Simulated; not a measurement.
# linear Ce chain: one chain at several levels of theory

How many channels does the linear Ce chain carry, and how sure is the answer?

Method: DFT PBE, plane waves, PAW; relaxation of a chain's period, in the first sound run; inputs show where later runs differ.

In doubt: a part-filled 4f shell, where there is one, can sit in one of many states, so energies may not be the lowest and differences between runs may mislead; derivatives with an open 4f shell can jump between states, which bears on forces and vibrations.

## (1) Starting point

The cell holds 1 atom: 1 Ce. Cell: a = 7.500 Å, b = 7.500 Å, c = 3.794 Å, α = 90.0°, β = 90.0°, γ = 90.0°. Vacuum lies along a and b. The structure's axis is c.

## (2) Relaxing the period, level PBE, cutoff 420 eV

Band widths follow the bond lengths, so the chain is relaxed first. The atoms and the third cell vector are free; the box across stays fixed as vacuum. Moments are seeded so that a magnetic state can form if it lies lower. A Fermi-Dirac smearing is set since the result may be a metal. The pressure printed is a third of the stress's trace over the whole box, vacuum included; only the stress along the axis is relaxed.

input.yaml reads:

```yaml
crystal:
  lattice:
    - [7.5, 0.0, 0.0]
    - [0.0, 7.5, 0.0]
    - [0.0, 0.0, 3.7944]
  atoms:
    - { symbol: Ce, position: [0.5, 0.5, 0.0], spin: 1.0 }
magnetization:
  spin_polarized: true
kpoints:
  mp_grid: { grid: [1, 1, 22] }
scf:
  occupations: { method: fermi_dirac, width: 0.05 }
hamiltonian:
  xc: pbe
relax:
  cell: { fix: [a, b, alpha, beta, gamma] }
  max_steps: 60
```

Run with:

```console
dft run input.yaml --threads 4 --pin off --max-ram 8192MiB --backend cpu --events-out ev --progress --plain --runs-dir out
```

Numbers of over 12 decimals in the logs are rounded to 6 here.

The log of the run:

```text
band count auto-derived: 16 (N_el = 12.0; filled up to band 6; 11 by the electrons, moments and atoms)
Engine: dft, aarch64-unknown-linux-gnu
Pseudopotentials: kind: paw
Pseudopotential: Ce, paw, valence charge 12, recommended cutoff 420 eV (normal), Ce.paw
Functional definition: PBE
  parameter kappa = 0.804
  parameter beta = 0.066725
  exchange = pbe_x(kappa = kappa, mu = beta*pi^2/3)
  correlation = pbe_c(beta = beta)
Crystal: 1 atoms, lattice volume = 213.435 Å³
Basis set: ecut = 420 eV, 4157 PW (Γ), exchange–correlation on 108×108×54 points (8 copies of the dense FFT grid, shifted against one another)
Bands: 16, of which v1, the nominal top of the filled ones, is band 6 counted from 1 (5 counted from 0)
Symmetry: 16 space group operations
Space group: P4/mmm (ITA 123), of the structure as read, at distance tolerance 6.0e-5 Å
Magnetic group: BNS 123.339 (UNI 999), of the structure as read, at distance tolerance 6.0e-5 Å
k-points: 12 of 22
Non-local potential: Ce, projectors of the file, l = 0: 3, l = 1: 2, l = 2: 2, l = 3: 3
PAW form: soft (Blöchl's): semilocal exchange-correlation on the pseudo side does not see the compensation charge
PAW one-centre angular grid: Ce, 590 points (default); XC on 64 Gauss nodes
Initial density: superposition of atomic densities (neutral atoms: chi_scale 0, normalization atom)
Starting moments: Σ|m| = 1 μB on 1 of 1 site
Initial wavefunctions: pseudopotential atomic-orbital guess
Functional: x = pbe(κ = 0.804, μ = 0.219515), c = pbe(β = 0.066725)
SCF iter   1: F=—  HF=-6572.038398 eV  |F-HF|=—  |Δ(HF+E_count)|=         —  Δρ=2.47e-2 (↑2.47e-2 ↓1.87e-2)  dr2=1.76e0  dr2_m=8.11e-1  M=1.490 μB ∫|m|=1.490 μB  β_m=0.30  ethr=3.10e-3  ⟨swp⟩=4.5  Hψ=1790  notcnv=0
Mixer restart at iter 1: flushing history
preconditioner: auto → LDOS  [metal: Δε(μ)=0.011 eV  Ē_g=1.150 eV  σ=0.050 eV  W_gap=0.06  n_scr=14 (ndim 8)  ℏωp=5.1 eV  f_vac=0.405  D(μ)=19.65/eV (n_scr^D=240)]
spin=Collinear: LDOS preconditioning applied to the charge; magnetization (m = ρ↑ − ρ↓) channel mixes plain (no charge-response kernel on spin).
SCF iter   2: F=—  HF=-6572.065086 eV  |F-HF|=—  |Δ(HF+E_count)|=   2.67e-2  Δρ=1.78e-2 (↑1.78e-2 ↓1.28e-2)  dr2=7.38e-1  dr2_m=4.12e-1  M=1.640 μB ∫|m|=1.640 μB  β_m=0.60  ethr=3.10e-3  ⟨swp⟩=2.1  Hψ=743  notcnv=0  defer=6
SCF iter   3: F=—  HF=-6572.423219 eV  |F-HF|=—  |Δ(HF+E_count)|=   3.58e-1  Δρ=4.65e-3 (↑4.65e-3 ↓4.33e-3)  dr2=2.62e-2  dr2_m=3.34e-2  M=2.325 μB ∫|m|=2.325 μB  β_m=0.80  ethr=3.10e-3  ⟨swp⟩=2.7  Hψ=856  notcnv=0
SCF iter   4: F=—  HF=-6572.698227 eV  |F-HF|=—  |Δ(HF+E_count)|=         —  Δρ=5.67e-3 (↑5.67e-3 ↓3.02e-3)  dr2=1.92e-2  dr2_m=2.67e-2  M=2.767 μB ∫|m|=2.767 μB  β_m=1.00  ethr=2.18e-4  ⟨swp⟩=3.1  Hψ=1002  notcnv=0
Mixer restart at iter 4: flushing history
SCF iter   5: F=—  HF=-6572.687547 eV  |F-HF|=—  |Δ(HF+E_count)|=   1.07e-2  Δρ=1.36e-3 (↑1.07e-3 ↓1.36e-3)  dr2=1.60e-3  dr2_m=2.58e-3  M=2.833 μB ∫|m|=2.833 μB  β_m=0.80  ethr=4.17e-4  ⟨swp⟩=3.7  Hψ=854  notcnv=0
SCF iter   6: F=—  HF=-6572.692581 eV  |F-HF|=—  |Δ(HF+E_count)|=   5.03e-3  Δρ=7.04e-4 (↑6.45e-4 ↓7.04e-4)  dr2=4.48e-4  dr2_m=8.32e-4  M=2.839 μB ∫|m|=2.839 μB  β_m=0.84  ethr=1.34e-5  ⟨swp⟩=2.7  Hψ=762  notcnv=0
SCF iter   7: F=—  HF=-6572.694857 eV  |F-HF|=—  |Δ(HF+E_count)|=   2.28e-3  Δρ=1.33e-4 (↑1.33e-4 ↓5.88e-5)  dr2=4.11e-5  dr2_m=5.99e-6  M=2.841 μB ∫|m|=2.841 μB  β_m=0.84  ethr=3.73e-6  ⟨swp⟩=2.4  Hψ=770  notcnv=0
SCF iter   8: F=—  HF=-6572.695673 eV  |F-HF|=—  |Δ(HF+E_count)|=   8.16e-4  Δρ=3.30e-5 (↑3.30e-5 ↓2.75e-5)  dr2=1.63e-5  dr2_m=8.18e-7  M=2.839 μB ∫|m|=2.839 μB  β_m=0.92  ethr=3.42e-7  ⟨swp⟩=2.0  Hψ=670  notcnv=0
SCF iter   9: F=—  HF=-6572.695688 eV  |F-HF|=—  |Δ(HF+E_count)|=   1.46e-5  Δρ=2.78e-5 (↑2.78e-5 ↓1.97e-5)  dr2=2.91e-6  dr2_m=9.25e-7  M=2.839 μB ∫|m|=2.839 μB  β_m=0.96  ethr=1.36e-7  ⟨swp⟩=1.9  Hψ=426  notcnv=0
SCF iter  10: F=—  HF=-6573.016762 eV  |F-HF|=—  |Δ(HF+E_count)|=         —  Δρ=1.12e-2 (↑1.12e-2 ↓2.21e-5)  dr2=5.48e-2  dr2_m=6.09e-2  M=2.845 μB ∫|m|=2.845 μB  β_m=1.00  ethr=2.43e-8  ⟨swp⟩=2.1  Hψ=548  notcnv=0
Mixer restart at iter 10: flushing history
SCF iter  11: F=—  HF=-6572.689213 eV  |F-HF|=—  |Δ(HF+E_count)|=   3.28e-1  Δρ=7.71e-4 (↑5.70e-4 ↓7.71e-4)  dr2=5.47e-4  dr2_m=6.51e-4  M=2.842 μB ∫|m|=2.842 μB  β_m=0.96  ethr=4.17e-4  ⟨swp⟩=3.4  Hψ=876  notcnv=0
SCF iter  12: F=—  HF=-6572.691070 eV  |F-HF|=—  |Δ(HF+E_count)|=         —  Δρ=3.58e-4 (↑3.58e-4 ↓1.53e-4)  dr2=6.81e-5  dr2_m=1.17e-4  M=2.838 μB ∫|m|=2.838 μB  β_m=0.96  ethr=4.56e-6  ⟨swp⟩=2.1  Hψ=768  notcnv=0
Mixer restart at iter 12: flushing history
SCF iter  13: F=—  HF=-6572.691403 eV  |F-HF|=—  |Δ(HF+E_count)|=         —  Δρ=1.68e-4 (↑1.68e-4 ↓5.39e-5)  dr2=1.45e-5  dr2_m=2.24e-5  M=2.838 μB ∫|m|=2.838 μB  ethr=5.67e-7  ⟨swp⟩=2.0  Hψ=564  notcnv=0
Mixer restart at iter 13: flushing history
SCF iter  14: F=—  HF=-6572.695691 eV  |F-HF|=—  |Δ(HF+E_count)|=         —  Δρ=7.53e-6 (↑7.53e-6 ↓2.61e-6)  dr2=1.15e-7  dr2_m=3.69e-8  M=2.838 μB ∫|m|=2.838 μB  β_m=0.96  ethr=2.43e-8  ⟨swp⟩=6.2  Hψ=1394  notcnv=0
SCF iter  15: F=—  HF=-6572.695692 eV  |F-HF|=—  |Δ(HF+E_count)|=   3.45e-7  Δρ=2.52e-6 (↑2.52e-6 ↓1.78e-6)  dr2=4.25e-8  dr2_m=2.59e-9  M=2.838 μB ∫|m|=2.838 μB  β_m=0.98  ethr=9.59e-10  ⟨swp⟩=2.1  Hψ=761  notcnv=0
SCF iter  16: F=—  HF=-6572.695692 eV  |F-HF|=—  |Δ(HF+E_count)|=   3.99e-8  Δρ=2.25e-6 (↑2.25e-6 ↓1.36e-6)  dr2=6.15e-9  dr2_m=5.77e-9  M=2.838 μB ∫|m|=2.838 μB  β_m=0.99  ethr=3.55e-10  ⟨swp⟩=2.0  Hψ=462  notcnv=0
iter 17 did not close the SCF: its close was put off for a magnetic moment that had not settled (scf_convergence_deferred on its scf_iter line)
SCF iter  17: F=-6572.695692 eV  HF=-6572.695692 eV  |F-HF|=6.51e-8  |Δ(HF+E_count)|=   1.97e-8  Δρ=5.27e-6 (↑5.27e-6 ↓2.27e-7)  dr2=7.05e-8  dr2_m=1.29e-8  M=2.838 μB ∫|m|=2.838 μB  β_m=0.92  ethr=5.13e-11  ⟨swp⟩=2.0  Hψ=1082  notcnv=0
SCF iter  18: F=-6572.695692 eV  HF=-6572.695692 eV  |F-HF|=9.52e-10  |Δ(HF+E_count)|=   3.17e-9  Δρ=5.59e-7 (↑5.59e-7 ↓1.18e-7)  dr2=1.11e-9  dr2_m=1.10e-10  M=2.838 μB ∫|m|=2.838 μB  ethr=5.13e-11  ⟨swp⟩=2.0  Hψ=986  notcnv=0
SCF 1 converged in 18 iterations: F = -6572.695692 eV  dr2 = 1.11e-9
  greatest PAW one-centre occupation: 0.979 electrons in one spin orbital (limit 2), on the Ce atom at site 0 (counted from 0), in its partial waves of l = 0
[...]
relax step   7: F+E_penalty+E_count = -6573.33706636 eV  Δ(F+E_penalty+E_count) = -7.347e-2 eV  max|allowed force component| = 0.000e0 eV/Å  Δτ_max = 0.0000 Å  P = -0.524 GPa  Ω = 153.749 Å³  energy of the carried Pulay correction = +1.575e-3 eV  fix = [a, b, alpha, beta, gamma]  reactions: a -0.724, b -0.724 GPa  (13 SCF iters, dr2 threshold 1.00e-7 eV, accepted)
[...]
relax step   8: F+E_penalty+E_count = -6573.33697790 eV  Δ(F+E_penalty+E_count) = +8.845e-5 eV  max|allowed force component| = 0.000e0 eV/Å  Δτ_max = 0.0000 Å  P = -0.429 GPa  Ω = 152.902 Å³  energy of the carried Pulay correction = +1.603e-3 eV  fix = [a, b, alpha, beta, gamma]  (10 SCF iters, dr2 threshold 3.80e-8 eV, rejected (line search))
[...]
relax step   9: F+E_penalty+E_count = -6573.33721744 eV  Δ(F+E_penalty+E_count) = -1.511e-4 eV  max|allowed force component| = 0.000e0 eV/Å  Δτ_max = 0.0000 Å  P = -0.484 GPa  Ω = 153.392 Å³  energy of the carried Pulay correction = +1.587e-3 eV  fix = [a, b, alpha, beta, gamma]  reactions: a -0.726, b -0.726 GPa  (13 SCF iters, accepted)
Basis set: ecut = 420 eV, 3041 PW (Γ), exchange–correlation on 108×108×40 points (8 copies of the dense FFT grid, shifted against one another)
Initial wavefunctions: pseudopotential atomic-orbital guess (no wavefunctions were taken with the density)
iter 1 solved again at ethr=2.36e-7 eV; its pass at ethr=3.10e-3 eV (dr2=2.83e-5 eV) is discarded
SCF iter   1: F=—  HF=-6573.336692 eV  |F-HF|=—  |Δ(HF+E_count)|=         —  Δρ=4.13e-5 (↑4.13e-5 ↓3.53e-5)  dr2=1.02e-6  dr2_m=8.79e-7  M=1.743 μB ∫|m|=1.744 μB  β_m=0.65  ethr=2.36e-7  ⟨swp⟩=3.6  Hψ=3028  notcnv=0
preconditioner: auto → LDOS  [metal: Δε(μ)=0.052 eV  Ē_g=1.869 eV  σ=0.050 eV  W_gap=0.25  n_scr=12 (ndim 8)  ℏωp=6.0 eV  f_vac=0.440  D(μ)=5.12/eV (n_scr^D=34)]
spin=Collinear: LDOS preconditioning applied to the charge; magnetization (m = ρ↑ − ρ↓) channel mixes plain (no charge-response kernel on spin).
SCF iter   2: F=—  HF=-6573.336696 eV  |F-HF|=—  |Δ(HF+E_count)|=   4.63e-6  Δρ=1.63e-5 (↑1.63e-5 ↓1.30e-5)  dr2=3.80e-7  dr2_m=1.09e-7  M=1.743 μB ∫|m|=1.744 μB  β_m=0.63  ethr=8.52e-9  ⟨swp⟩=2.3  Hψ=533  notcnv=0
SCF iter   3: F=—  HF=-6573.336697 eV  |F-HF|=—  |Δ(HF+E_count)|=   5.21e-7  Δρ=3.04e-6 (↑2.49e-6 ↓3.04e-6)  dr2=6.54e-9  dr2_m=8.82e-9  M=1.743 μB ∫|m|=1.744 μB  β_m=0.67  ethr=3.16e-9  ⟨swp⟩=3.0  Hψ=561  notcnv=0
SCF iter   4: F=—  HF=-6573.336697 eV  |F-HF|=—  |Δ(HF+E_count)|=   2.38e-8  Δρ=9.70e-7 (↑9.70e-7 ↓7.56e-7)  dr2=8.62e-10  dr2_m=3.99e-10  M=1.743 μB ∫|m|=1.744 μB  β_m=0.73  ethr=5.45e-11  ⟨swp⟩=2.0  Hψ=545  notcnv=0
SCF iter   5: F=—  HF=-6573.336697 eV  |F-HF|=—  |Δ(HF+E_count)|=   1.13e-8  Δρ=8.30e-7 (↑8.30e-7 ↓8.05e-7)  dr2=6.18e-10  dr2_m=7.17e-10  M=1.743 μB ∫|m|=1.744 μB  β_m=0.86  ethr=7.18e-12  ⟨swp⟩=2.0  Hψ=592  notcnv=0
SCF iter   6: F=—  HF=-6573.336697 eV  |F-HF|=—  |Δ(HF+E_count)|=   5.81e-9  Δρ=6.02e-7 (↑6.02e-7 ↓3.22e-7)  dr2=2.79e-10  dr2_m=1.89e-10  M=1.743 μB ∫|m|=1.744 μB  β_m=0.93  ethr=5.15e-12  ⟨swp⟩=2.0  Hψ=585  notcnv=0
SCF iter   7: F=—  HF=-6573.336697 eV  |F-HF|=—  |Δ(HF+E_count)|=   4.78e-8  Δρ=4.21e-7 (↑4.21e-7 ↓3.34e-7)  dr2=1.57e-10  dr2_m=1.44e-10  M=1.743 μB ∫|m|=1.744 μB  β_m=0.97  ethr=2.32e-12  ⟨swp⟩=2.6  Hψ=670  notcnv=0
SCF iter   8: F=—  HF=-6573.336697 eV  |F-HF|=—  |Δ(HF+E_count)|=   1.34e-9  Δρ=3.42e-7 (↑3.42e-7 ↓2.89e-7)  dr2=9.85e-11  dr2_m=1.18e-10  M=1.743 μB ∫|m|=1.744 μB  β_m=0.97  ethr=1.31e-12  ⟨swp⟩=2.0  Hψ=575  notcnv=0
SCF iter   9: F=—  HF=-6573.336697 eV  |F-HF|=—  |Δ(HF+E_count)|=  4.94e-10  Δρ=1.87e-7 (↑1.87e-7 ↓1.37e-7)  dr2=2.55e-11  dr2_m=2.88e-11  M=1.743 μB ∫|m|=1.744 μB  β_m=0.99  ethr=1.00e-12  ⟨swp⟩=2.4  Hψ=612  notcnv=0
SCF iter  10: F=—  HF=-6573.336697 eV  |F-HF|=—  |Δ(HF+E_count)|=  9.00e-11  Δρ=5.23e-8 (↑4.27e-8 ↓5.23e-8)  dr2=1.15e-11  dr2_m=2.18e-12  M=1.743 μB ∫|m|=1.744 μB  β_m=0.99  ethr=1.00e-12  ⟨swp⟩=2.7  Hψ=593  notcnv=0
SCF iter  11: F=—  HF=-6573.336697 eV  |F-HF|=—  |Δ(HF+E_count)|=  1.00e-11  Δρ=2.07e-8 (↑2.07e-8 ↓1.25e-8)  dr2=6.03e-13  dr2_m=2.14e-13  M=1.743 μB ∫|m|=1.744 μB  β_m=1.00  ethr=1.00e-12  ⟨swp⟩=1.5  Hψ=419  notcnv=0
SCF iter  12: F=—  HF=-6573.336697 eV  |F-HF|=—  |Δ(HF+E_count)|=  3.64e-12  Δρ=1.25e-8 (↑1.25e-8 ↓6.68e-9)  dr2=1.90e-13  dr2_m=9.88e-14  M=1.743 μB ∫|m|=1.744 μB  β_m=0.94  ethr=1.00e-12  ⟨swp⟩=4.0  Hψ=1343  notcnv=0
SCF iter  13: F=-6573.336697 eV  HF=-6573.336697 eV  |F-HF|=1.82e-12  |Δ(HF+E_count)|=  1.82e-12  Δρ=1.52e-8 (↑1.52e-8 ↓2.17e-9)  dr2=4.10e-13  dr2_m=8.07e-14  M=1.743 μB ∫|m|=1.744 μB  ethr=1.00e-12  ⟨swp⟩=3.5  Hψ=1199  notcnv=0
SCF 10 converged in 13 iterations: F = -6573.336697 eV  dr2 = 4.10e-13
relax step  10: F+E_penalty+E_count = -6573.33669692 eV  Δ(F+E_penalty+E_count) = +5.205e-4 eV  max|allowed force component| = 0.000e0 eV/Å  Δτ_max = 0.0000 Å  P = -0.487 GPa  Ω = 153.392 Å³  fix = [a, b, alpha, beta, gamma]  reactions: a -0.729, b -0.729 GPa  stress off target by 3.67e-3 GPa on what of the cell is left free  SCF on the basis re-selected at this cell (its energy is not comparable with the rows above)  (13 SCF iters)
basis re-selected at this cell: Δ(F+E_penalty+E_count) = +5.205e-4 eV, ΔP = -0.003 GPa vs the last step (what re-selecting the basis moved, of the pressure what is left beyond the Pulay correction that the steps carried, after the strain that the cell walked since its last selection, with what the two solves' SCF thresholds leave and, on support functions, any second-order correction that the steps lacked; it is no measure of the basis error at this ecutwfc). The dense FFT grid was sized anew with the basis: this SCF ran on 54×54×20 points, the steps before it on 54×54×27, so part of this shift can come from that change (see relax.cell in the input reference). [rest of the remark cut]
SCF converged after 13 iterations
Magnetization: 1.7431 μB (6.8716 up, 5.1284 down)
Absolute magnetization: 1.7439 μB (∫|ρ↑−ρ↓|, with the PAW one-centre terms)
Spin contamination: 0.0085 ħ² per cell (⟨S²⟩ above its minimum at these occupations)
Per-site moments (μB) at R_I (Å): [(1.309536, 1.124875)]
Free energy (F): -6573.336697 eV
Harris-Foulkes:  -6573.336697 eV  (|F-HF|=1.82e-12)
Internal energy: -6573.289831 eV  (E = F + TS)
E sigma→0 (E₀):  -6573.313264 eV
Entropy (-TS):   -0.046865 eV (-46.865 meV/atom)
Fermi energy:    0.393543 eV
--- Per-component energies (eV) ---
  E_band       = -172.073746
  E_kinetic    = 364.916150
  E_local      = -1487.337481  (includes V_loc(G=0)·N_el)
  E_nonlocal   = -27.909769
  E_hartree    = 594.241236
  E_xc         = -217.886296
  E_vxc        = -240.990919  (∫ρ·V_xc dr)
  E_paw        = -5483.942021  (= ΣΔE_a)
  E_vpaw       = 30.765821  (= ΣTr[D̂ρ^β])
  E_aug_tail   = 0.000000  (compensation charges beyond the density's cutoff)
  E_ewald      = -315.371651
  E_smearing   = -0.046865  (= −TS)
  E_closure    = 0.000000  (closes the sum)
  Σ components = -6573.336697   (vs F -6573.336697, Δ=0.00e0)
--- Forces (eV/Å), atoms counted from 1 ---
  atom   1  Ce     0.00000000     0.00000000     0.00000000
  max |Σ_I F_I| component: 9.47e-30 eV/Å
--- Stress (GPa, compression-positive) ---
       -0.728749       0.000000       0.000000
        0.000000      -0.728749       0.000000
        0.000000       0.000000      -0.003667
  P = ⅓ Tr σ = -0.4871 GPa (-4.871 kbar)
--- Relaxed structure (9 steps of the walk, 8 accepted, 1 SCFs on fresh bases) ---
  F+E_penalty+E_count = -6573.33669692 eV   max|allowed force component| = 0.000e0 eV/Å   (the final SCF, on the basis selected at the relaxed cell)
  cell:  # Å, volume = 153.3920 Å³
    - [7.5, 0.0, 0.0]
    - [0.0, 7.5, 0.0]
    - [0.0, 0.0, 2.726969]
  atoms:
    - { symbol: Ce, position: [0.5, 0.5, 0.0] }
```

Elapsed: 21 s, on 4 threads of Arm Neoverse V2, shared host; peak memory 0.5 GiB.

Step by step:

```
step  energy less that of the first step (eV)  largest force component (eV/Å)  pressure (GPa)  volume (Å³)
   1                                   0.0000                          0.0000           -1.11       213.44
   2                                  -0.0901                          0.0000           -1.11       206.57
   3                                  -0.2216                          0.0000           -1.08       196.17
   4                                  -0.3414                          0.0000           -0.99       185.50
   5                                  -0.4415                          0.0000           -1.07       174.83
   6                                  -0.5679                          0.0000           -1.00       164.42
   7                                  -0.6414                          0.0000           -0.52       153.75
   8                                  -0.6413                          0.0000           -0.43       152.90
   9                                  -0.6415                          0.0000           -0.48       153.39
 10*                                  -0.6410                          0.0000           -0.49       153.39
```

Relaxation steps marked * repeat the geometry before them on a plane-wave basis chosen anew for their cell, so energy and pressure can jump there. Relaxation step 8 was tried and not accepted.

```
cell as run  before  after   change
      c (Å)   3.794  2.727  -28.1 %
```

Final coordinates:

```
Ce
1.0
     7.50000    0.00000    0.00000
     0.00000    7.50000    0.00000
     0.00000    0.00000    2.72697
Ce
1
Direct
  0.50000 0.50000 0.00000
```

This step gave:

```
energy at zero smearing    : -6573.3133 eV
total moment               : 1.743 μB
absolute moment            : 1.744 μB
cell length along the wire : 2.727 Å
```

Site moment by atom:

```
atom  site moment (μB)
 Ce1              1.31
```

The cell's length comes to 2.727 Å with an absolute moment of 1.74 μB a cell. That is -28 % against the start, more than a small adjustment.

The cell shrank by 28.1 % in its periodic edges.

[end of part 1 of 5]

[Logs are printed without paths, hosts, clocks, repeated set-up lines and the standing remarks that a program may print on its own settings, such as how far it seeks lower states.]

[Hosts, paths, dates, database ids (printed as entryN), source tags and the programs' standing remarks are cut or masked in the printed files.]
